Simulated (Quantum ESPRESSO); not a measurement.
# GaN (4H polytype, cell built by hand): band edges, effective masses and transport, part 3 of 6

Wanted: the gap, valleys, effective masses and constant-relaxation-time transport of GaN (4H polytype, cell built by hand).

Quantum ESPRESSO 7.5; DFT PBEsol, scalar-relativistic, plane waves, GBRV ultrasoft pseudopotentials.

So far, gap on the ground-state mesh (eV): step 2 (a first look on a coarse mesh) 1.74; step 3 (relaxation) 1.82. The relaxed cell has a = 3.180, c = 10.374 Å (conventional setting).

## (4) Ground state

The self-consistent density of the unstrained cell, on which its band runs build.

scf.in reads:

```
&CONTROL
  calculation = 'scf'
  prefix      = 'x'
  outdir      = './tmp'
  pseudo_dir  = './pseudo'
  tprnfor     = .true.
  tstress     = .true.
/
&SYSTEM
  ibrav       = 0
  nat         = 8
  ntyp        = 2
  ecutwfc     = 45.0
  ecutrho     = 270.0
  occupations = 'fixed'
  nbnd        = 50
/
&ELECTRONS
  conv_thr         = 1.0d-12
  mixing_beta      = 0.7
  electron_maxstep = 100
/
ATOMIC_SPECIES
 Ga     69.7230  Ga.upf
 N      14.0070  N.upf
CELL_PARAMETERS angstrom
     3.179877514    0.000000000    0.000000000
    -1.589938757    2.753854708    0.000000000
     0.000000000    0.000000000   10.374383740
ATOMIC_POSITIONS crystal
 Ga     0.666666667   0.333333333  -0.000055370
 Ga     0.000000000   0.000000000   0.249673465
 Ga     0.333333333   0.666666667   0.499944630
 Ga     0.000000000   0.000000000   0.749673465
 N      0.666666667   0.333333333   0.187770782
 N      0.000000000   0.000000000   0.437611123
 N      0.333333333   0.666666667   0.687770782
 N      0.000000000   0.000000000   0.937611123
K_POINTS automatic
 9 9 4 0 0 0
```

Command:

```bash
$ OMP_NUM_THREADS=1 mpirun -n 4 pw.x -nk 4 -in scf.in > scf.out
```

What it wrote:

```text
[banner, memory and clock lines left out]
Program PWSCF v.7.5

     Message from routine setup:
     using ibrav=0 with symmetry is DISCOURAGED, use correct ibrav instead

     G-vector sticks info

     bravais-lattice index     =            0
     lattice parameter (alat)  =       6.0091  a.u.
     unit-cell volume          =     613.0704 (a.u.)^3
     number of atoms/cell      =            8
     number of atomic types    =            2
     number of electrons       =        96.00
     number of Kohn-Sham states=           50
     kinetic-energy cutoff     =      45.0000  Ry
     charge density cutoff     =     270.0000  Ry
     scf convergence threshold =      1.0E-12
     mixing beta               =       0.7000
     number of iterations used =            8  plain     mixing
     Exchange-correlation= SLA  PW   PSX  PSC
                           (   1   4  10   8   0   0   0)

     celldm(1)=   6.009098  celldm(2)=   0.000000  celldm(3)=   0.000000
     celldm(4)=   0.000000  celldm(5)=   0.000000  celldm(6)=   0.000000

     crystal axes: (cart. coord. in units of alat)
               a(1) = (   1.000000   0.000000   0.000000 )
               a(2) = (  -0.500000   0.866025   0.000000 )
               a(3) = (   0.000000   0.000000   3.262510 )

     reciprocal axes: (cart. coord. in units 2 pi/alat)
               b(1) = (  1.000000  0.577350 -0.000000 )
               b(2) = (  0.000000  1.154701  0.000000 )
               b(3) = (  0.000000 -0.000000  0.306512 )

     PseudoPot. # 1 for Ga read from file:
     ./pseudo/Ga.upf
     Pseudo is Ultrasoft + core correction, Zval = 19.0
     Using radial grid of  871 points,  6 beta functions with:
                l(1) =   0
                l(2) =   0
                l(3) =   1
                l(4) =   1
                l(5) =   2
                l(6) =   2
     Q(r) pseudized with  8 coefficients,  rinner =    1.250   1.250   1.250
                                                       1.250   1.250

     PseudoPot. # 2 for N  read from file:
     ./pseudo/N.upf
     Pseudo is Ultrasoft + core correction, Zval =  5.0
     Using radial grid of  729 points,  4 beta functions with:
                l(1) =   0
                l(2) =   0
                l(3) =   1
                l(4) =   1
     Q(r) pseudized with  8 coefficients,  rinner =    0.900   0.900   0.900

     atomic species   valence    mass     pseudopotential
     Ga               19.00    69.72300     Ga( 1.00)
     N                 5.00    14.00700     N ( 1.00)

     12 Sym. Ops. (no inversion) found ( 6 have fractional translation)

   Cartesian axes

     site n.     atom                  positions (alat units)
         1        Ga     tau(   1) = (   0.5000000   0.2886751  -0.0001806  )
         2        Ga     tau(   2) = (   0.0000000   0.0000000   0.8145623  )
         3        Ga     tau(   3) = (  -0.0000000   0.5773503   1.6310746  )
         4        Ga     tau(   4) = (   0.0000000   0.0000000   2.4458175  )
         5        N      tau(   5) = (   0.5000000   0.2886751   0.6126041  )
         6        N      tau(   6) = (   0.0000000   0.0000000   1.4277109  )
         7        N      tau(   7) = (  -0.0000000   0.5773503   2.2438594  )
         8        N      tau(   8) = (   0.0000000   0.0000000   3.0589661  )

     number of k points=    36
                       cart. coord. in units 2pi/alat
        k(    1) = (   0.0000000   0.0000000   0.0000000), wk =   0.0061728
        k(    2) = (   0.0000000   0.0000000   0.0766281), wk =   0.0123457
        k(    3) = (   0.0000000   0.0000000  -0.1532562), wk =   0.0061728
        k(    4) = (   0.0000000   0.1283001   0.0000000), wk =   0.0370370
        k(    5) = (   0.0000000   0.1283001   0.0766281), wk =   0.0740741
        k(    6) = (   0.0000000   0.1283001  -0.1532562), wk =   0.0370370
        k(    7) = (   0.0000000   0.2566001   0.0000000), wk =   0.0370370
        k(    8) = (   0.0000000   0.2566001   0.0766281), wk =   0.0740741
        k(    9) = (   0.0000000   0.2566001  -0.1532562), wk =   0.0370370
        k(   10) = (   0.0000000   0.3849002   0.0000000), wk =   0.0370370
        k(   11) = (   0.0000000   0.3849002   0.0766281), wk =   0.0740741
        k(   12) = (   0.0000000   0.3849002  -0.1532562), wk =   0.0370370
        k(   13) = (   0.0000000   0.5132002   0.0000000), wk =   0.0370370
        k(   14) = (   0.0000000   0.5132002   0.0766281), wk =   0.0740741
        k(   15) = (   0.0000000   0.5132002  -0.1532562), wk =   0.0370370
        k(   16) = (   0.1111111   0.1924501   0.0000000), wk =   0.0370370
[...]
k(   29) = (   0.2222222   0.3849002   0.0766281), wk =   0.0740741
        k(   30) = (   0.2222222   0.3849002  -0.1532562), wk =   0.0370370
        k(   31) = (   0.2222222   0.5132002   0.0000000), wk =   0.0740741
        k(   32) = (   0.2222222   0.5132002   0.0766281), wk =   0.1481481
        k(   33) = (   0.2222222   0.5132002  -0.1532562), wk =   0.0740741
        k(   34) = (   0.3333333   0.5773503   0.0000000), wk =   0.0123457
        k(   35) = (   0.3333333   0.5773503   0.0766281), wk =   0.0246914
        k(   36) = (   0.3333333   0.5773503  -0.1532562), wk =   0.0123457

     Dense  grid:    46003 G-vectors     FFT dimensions: (  32,  32, 108)

     Smooth grid:    24953 G-vectors     FFT dimensions: (  25,  25,  90)

     Check: negative core charge=   -0.000001

     Initial potential from superposition of free atoms

     starting charge      92.0000, renormalised to      96.0000
     Starting wfcs are   64 randomized atomic wfcs

     per-process dynamical memory:    60.2 Mb

     Self-consistent Calculation

     iteration #  1     ecut=    45.00 Ry     beta= 0.70
     Davidson diagonalization with overlap
     ethr =  1.00E-02,  avg # of iterations =  2.6

     total energy              =   -1728.58775248 Ry
     estimated scf accuracy    <      20.16631450 Ry

     iteration #  2     ecut=    45.00 Ry     beta= 0.70
     Davidson diagonalization with overlap
     ethr =  1.00E-02,  avg # of iterations =  3.0

     total energy              =   -1737.92380680 Ry
     estimated scf accuracy    <      19.24334950 Ry

     iteration #  3     ecut=    45.00 Ry     beta= 0.70
     Davidson diagonalization with overlap
     ethr =  1.00E-02,  avg # of iterations =  2.4

     total energy              =   -1740.64161257 Ry
     estimated scf accuracy    <       0.84103926 Ry

     iteration #  4     ecut=    45.00 Ry     beta= 0.70
     Davidson diagonalization with overlap
     ethr =  8.76E-04,  avg # of iterations =  2.1

[...]
iteration # 12     ecut=    45.00 Ry     beta= 0.70
     Davidson diagonalization with overlap
     ethr =  1.11E-10,  avg # of iterations =  3.9

     total energy              =   -1740.67774977 Ry
     estimated scf accuracy    <          8.7E-09 Ry

     iteration # 13     ecut=    45.00 Ry     beta= 0.70
     Davidson diagonalization with overlap
     ethr =  9.05E-12,  avg # of iterations =  3.2

     total energy              =   -1740.67774977 Ry
     estimated scf accuracy    <          8.6E-11 Ry

     iteration # 14     ecut=    45.00 Ry     beta= 0.70
     Davidson diagonalization with overlap
     ethr =  1.00E-13,  avg # of iterations =  5.4

     total energy              =   -1740.67774977 Ry
     estimated scf accuracy    <          1.9E-11 Ry

     iteration # 15     ecut=    45.00 Ry     beta= 0.70
     Davidson diagonalization with overlap
     ethr =  1.00E-13,  avg # of iterations =  1.8

     End of self-consistent calculation

          k = 0.0000 0.0000 0.0000 (  3089 PWs)   bands (ev):

   -81.6843 -81.6843 -81.6843 -81.6839 -81.6839 -81.6837 -81.6571 -81.6570
   -81.6540 -81.6540 -81.6540 -81.6540  -5.1802  -4.6054  -4.5915  -4.2101
    -2.5874  -2.5807  -2.5807  -2.5560  -2.5560  -2.5168  -2.5168  -2.5040
    -2.5040  -2.2779  -2.2779  -2.2725  -2.2725  -2.2450  -2.2318  -2.2243
    -2.2243  -2.2045  -2.2045  -0.9786   3.6630   6.9326   6.9459   9.8101
     9.8101  10.2763  10.2763  10.3136  10.3136  10.8070  10.8305  10.8305
    12.6461  14.8197

          k = 0.0000 0.0000 0.0766 (  3126 PWs)   bands (ev):

   -81.6845 -81.6844 -81.6844 -81.6842 -81.6841 -81.6841 -81.6576 -81.6573
   -81.6543 -81.6543 -81.6541 -81.6541  -5.1333  -4.8086  -4.4181  -4.2300
    -2.5774  -2.5774  -2.5749  -2.5601  -2.5601  -2.5147  -2.5147  -2.5058
    -2.5058  -2.4290  -2.2768  -2.2768  -2.2729  -2.2729  -2.2216  -2.2216
    -2.2075  -2.2075  -1.9318  -1.1481   3.9628   5.7757   8.1334   9.8455
     9.8455  10.1036  10.1036  10.2913  10.4937  10.4937  10.7875  10.7875
    13.0757  14.4723

          k = 0.0000 0.0000-0.1533 (  3114 PWs)   bands (ev):

   -81.6844 -81.6844 -81.6841 -81.6841 -81.6841 -81.6841 -81.6575 -81.6575
   -81.6540 -81.6540 -81.6540 -81.6540  -5.0010  -5.0010  -4.2955  -4.2955
    -2.5691  -2.5691  -2.5691  -2.5691  -2.5297  -2.5297  -2.5101  -2.5101
    -2.5101  -2.5101  -2.2744  -2.2744  -2.2744  -2.2744  -2.2147  -2.2147
[...]
13.8136  13.8136

          k = 0.0000 0.1283 0.0000 (  3157 PWs)   bands (ev):

[...]
13.5541  15.3649

          k = 0.0000 0.1283 0.0766 (  3145 PWs)   bands (ev):

[...]
13.7952  14.9592

          k = 0.0000 0.1283-0.1533 (  3144 PWs)   bands (ev):

[...]
14.3465  14.3465

          k = 0.0000 0.2566 0.0000 (  3143 PWs)   bands (ev):

[...]
14.7440  15.8880

          k = 0.0000 0.2566 0.0766 (  3151 PWs)   bands (ev):

[...]
14.8240  15.4823

          k = 0.0000 0.2566-0.1533 (  3146 PWs)   bands (ev):

[...]
15.0812  15.0812

          k = 0.0000 0.3849 0.0000 (  3123 PWs)   bands (ev):

[...]
15.2022  15.2811

          k = 0.0000 0.3849 0.0766 (  3133 PWs)   bands (ev):

[...]
15.0966  15.5781

          k = 0.0000 0.3849-0.1533 (  3116 PWs)   bands (ev):

[...]
15.2966  15.2966

          k = 0.0000 0.5132 0.0000 (  3128 PWs)   bands (ev):

[...]
14.5970  14.8683

          k = 0.0000 0.5132 0.0766 (  3116 PWs)   bands (ev):

[...]
14.7703  15.0689

          k = 0.0000 0.5132-0.1533 (  3106 PWs)   bands (ev):

[...]
15.1526  15.1526

          k = 0.1111 0.1925 0.0000 (  3155 PWs)   bands (ev):

[...]
k = 0.1111 0.1925 0.0766 (  3151 PWs)   bands (ev):

[...]
k = 0.1111 0.1925-0.1533 (  3156 PWs)   bands (ev):

[...]
k = 0.1111 0.3208 0.0000 (  3134 PWs)   bands (ev):

[...]
k = 0.1111 0.3208 0.0766 (  3129 PWs)   bands (ev):

[...]
k = 0.1111 0.3208-0.1533 (  3132 PWs)   bands (ev):

[...]
k = 0.1111 0.4491 0.0000 (  3111 PWs)   bands (ev):

[...]
k = 0.1111 0.4491 0.0766 (  3122 PWs)   bands (ev):

[...]
k = 0.1111 0.4491-0.1533 (  3126 PWs)   bands (ev):

[...]
k = 0.1111 0.5774 0.0000 (  3132 PWs)   bands (ev):

[...]
k = 0.1111 0.5774 0.0766 (  3108 PWs)   bands (ev):

[...]
k = 0.1111 0.5774-0.1533 (  3108 PWs)   bands (ev):

[...]
k = 0.2222 0.3849 0.0000 (  3114 PWs)   bands (ev):

[...]
k = 0.2222 0.3849 0.0766 (  3118 PWs)   bands (ev):

[...]
16.2662  16.5211

          k = 0.2222 0.3849-0.1533 (  3132 PWs)   bands (ev):

[...]
16.4328  16.4328

          k = 0.2222 0.5132 0.0000 (  3105 PWs)   bands (ev):

[...]
15.9316  16.5122

          k = 0.2222 0.5132 0.0766 (  3107 PWs)   bands (ev):

[...]
16.0557  16.3733

          k = 0.2222 0.5132-0.1533 (  3106 PWs)   bands (ev):

[...]
16.2318  16.2318

          k = 0.3333 0.5774 0.0000 (  3132 PWs)   bands (ev):

[...]
16.6781  16.6781

          k = 0.3333 0.5774 0.0766 (  3123 PWs)   bands (ev):

[...]
-0.5220  -0.5117  -0.4824  -0.4824   4.6909   4.7541   4.7541   5.2667
     6.0837   6.0837   7.2651   7.2651   8.0390   8.7510   8.7510   9.1024
    16.4209  16.4209

          k = 0.3333 0.5774-0.1533 (  3108 PWs)   bands (ev):

   -81.6852 -81.6852 -81.6851 -81.6851 -81.6839 -81.6839 -81.6570 -81.6570
   -81.6551 -81.6551 -81.6550 -81.6550  -4.0682  -4.0682  -4.0459  -4.0459
    -2.5191  -2.5191  -2.4108  -2.4108  -2.3982  -2.3982  -2.3734  -2.3734
    -2.3072  -2.3072  -2.2802  -2.2802  -2.2623  -2.2623  -2.2242  -2.2242
    -0.5169  -0.5169  -0.4823  -0.4823   4.7276   4.7276   4.9449   4.9449
     6.2441   6.2441   7.0391   7.0391   8.5904   8.5904   8.8620   8.8620
    16.2385  16.2385

     highest occupied, lowest unoccupied level (ev):    10.8305   12.6461

!    total energy              =   -1740.67774977 Ry
     estimated scf accuracy    <          8.9E-13 Ry

     The total energy is the sum of the following terms:
     one-electron contribution =   -1345.43950074 Ry
     hartree contribution      =     723.34984275 Ry
     xc contribution           =    -213.90841605 Ry
     ewald contribution        =    -904.67967573 Ry

     convergence has been achieved in  15 iterations

     Forces acting on atoms (cartesian axes, Ry/au):

     atom    1 type  1   force =     0.00000000    0.00000000   -0.00000772
     atom    2 type  1   force =     0.00000000    0.00000000    0.00000450
     atom    3 type  1   force =     0.00000000    0.00000000   -0.00000772
     atom    4 type  1   force =     0.00000000    0.00000000    0.00000450
     atom    5 type  2   force =     0.00000000    0.00000000   -0.00000896
     atom    6 type  2   force =     0.00000000    0.00000000    0.00001218
     atom    7 type  2   force =     0.00000000    0.00000000   -0.00000896
     atom    8 type  2   force =     0.00000000    0.00000000    0.00001218

     Total force =     0.000025     Total SCF correction =     0.000002

     Computing stress (Cartesian axis) and pressure

          total   stress  (Ry/bohr**3)                   (kbar)     P=       -0.23
  -0.00000143  -0.00000000   0.00000000           -0.21       -0.00        0.00
  -0.00000000  -0.00000143   0.00000000           -0.00       -0.21        0.00
   0.00000000   0.00000000  -0.00000176            0.00        0.00       -0.26

     XML data file, charge density, pseudopotentials, collected wavefunctions
```

It took 44 s on 4 MPI ranks of Arm Neoverse V1, shared host; peak memory 0.13 GiB; 2.9 min of CPU time.

This step gave:

```yaml
pressure: -0.02267 GPa
```

At this level the gap is 1.82 eV on the k-mesh of the self-consistent run, which can miss the band edges.

(Continued in part 4 of 6.)

[Launcher and loader lines and one remark on files are left out of these logs.]

[Logs are printed without paths, hosts, clocks, repeated set-up lines and the standing remarks that a program may print on its own settings, such as how far it seeks lower states.]

[Hosts, paths, dates, database ids (printed as entryN), source tags and the programs' standing remarks are cut or masked in the printed files.]
